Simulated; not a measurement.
```xyz
3
Lattice="3.666 0.000 0.000 -1.833 3.175 0.000 0.000 0.000 20.968" Properties=species:S:1:pos:R:3 subject="1T-SnS2 monolayer in a perpendicular field" method="plane-wave DFT, PBE-D3(BJ), built-in PAW (and 1 further level or step)" program="unnamed code" settings_of_one_run="cutoff 420 eV, 18×18×1 k-mesh, smearing width 0.02585 eV, 1 layers, stack 1T-SnS2 monolayer" cost="4 runs, 23 s in all on 2 threads of AMD EPYC 9R45, shared host (the runs of this entry)" notes="The program’s warnings: xc potential rough in thin density. Semilocal functionals give gaps that are too small, and excitons are not included. Spin-orbit coupling is left out, which matters for the bands of elements this heavy." gap_without_field="1.57 eV" ionisation_energy_upper_face="6.77 eV" electron_affinity_upper_face="5.20 eV" equivalent_conductor_thickness_atoms_held="4.78 Å"
S     1.833    1.058    9.000
Sn    0.000    0.000   10.484
S     0.000    2.116   11.968
```

[Logs are printed without paths, hosts, clocks, repeated set-up lines and the standing remarks that a program may print on its own settings, such as how far it seeks lower states.]

[Hosts, paths, dates, database ids (printed as entryN), source tags and the programs' standing remarks are cut or masked in the printed files.]

[Maps of the electrostatic potential energy from the program leave out the sawtooth potential of an applied field or a dipole correction, so their vacuum need not be flat; planar profiles and work functions include it.]
